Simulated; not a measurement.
# BeInH3 (model cell, started as cubic perovskite with Be in the octahedra), mode at q = (0, -0.5, -0.5) of 696.7i cm⁻¹, pattern of space group no. 129: energy from the parent against largest atomic shift, fitted and tested on a withheld row

System: BeInH3 (model cell, started as cubic perovskite with Be in the octahedra), mode at q = (0, -0.5, -0.5) of 696.7i cm⁻¹, pattern of space group no. 129, 2 In, 2 Be and 6 H in the cell. Cell as run: a = 3.530, b = 4.993, c = 4.993 Å, angles 90.0, 90.0, 90.0°, 10 atoms. From the study “What BeInH3 (model cell, started as cubic perovskite with Be in the octahedra) distorts into”.

Method: DFT LDA, scalar-relativistic, plane waves, PAW; PAW set soft_1. Settings shared by all rows: cutoff 420 eV, Methfessel-Paxton occupations, smearing width 0.2 eV. Each path keeps the symmetry of its pattern, so a lower phase may lie along a pattern not tried. The starting cell was built on a prototype and not taken from a measurement, so the phase need not exist.

Results; the value marked ? is withheld:

```tsv
largest atomic shift (Å)	energy from the parent (meV/atom)
0	0.00
0.04	-0.50
0.08	-1.70
0.14	-3.90
0.22	-5.64
0.32	?
0.45	35.51
```

**Question.** Fit the rows given and predict the energy from the parent at largest atomic shift = 0.32 Å.

**Law.** Measured from the parent, where it is zero, the energy is expanded in even powers of the amplitude, as for a mode whose two signs are alike. In symbols, E = c2 u² + c4 u⁴ + c6 u⁶, with energy from the parent in meV/atom.

**Fit.** Least squares on 5 rows gives c2 = -267.563, c4 = 3420.34 and c6 = -6089.27.

```tsv
largest atomic shift (Å)	computed	fit	computed − fit
0.04	-0.50	-0.419	-0.081
0.08	-1.70	-1.574	-0.126
0.14	-3.90	-3.976	0.076
0.22	-5.64	-5.628	-0.012
0.45	35.51	35.510	0.000
```

The quadratic term is negative, so the parent is unstable along this mode; the fit's minimum lies at u = 0.211 Å, 5.67 meV/atom down.

**Prediction.** At largest atomic shift = 0.32 Å the law predicts 1.928 meV/atom. The computed value is -0.55 meV/atom, 2.478 below the prediction. The row lies between fitted rows, so this is an interpolation. The miss is 33 times the rms residual of the fit, 0.075.

So the prediction fails: the law follows the fitted rows but not this one.

Measured cost of this study's runs, whether or not they are used above (LDA, BeInH3, cutoff 420 eV), all on 4 threads of Arm Neoverse V1, shared host:

| run | atoms | k-mesh | q-mesh | runs | wall time |
| --- | --- | --- | --- | --- | --- |
| SCF | 5 | 6×6×6 | – | 1 | 0.4 s |
| cell relaxation | 5 | 10×10×10 | – | 1 | 2 s |
| cell relaxation | 5 | 12×12×12 | – | 1 | 3.2 s |
| DFPT phonons | 5 | 12×12×12 | – | 1 | 18 s |
| DFPT phonons | 5 | 12×12×12 | 4×4×4 | 1 | 7.5 min |
| SCF | 10 | 10×8×8 | – | 7 | 3.1 to 3.7 s each |

[Logs are printed without paths, hosts, clocks, repeated set-up lines and the standing remarks that a program may print on its own settings, such as how far it seeks lower states.]

[Hosts, paths, dates, database ids (printed as entryN), source tags and the programs' standing remarks are cut or masked in the printed files.]
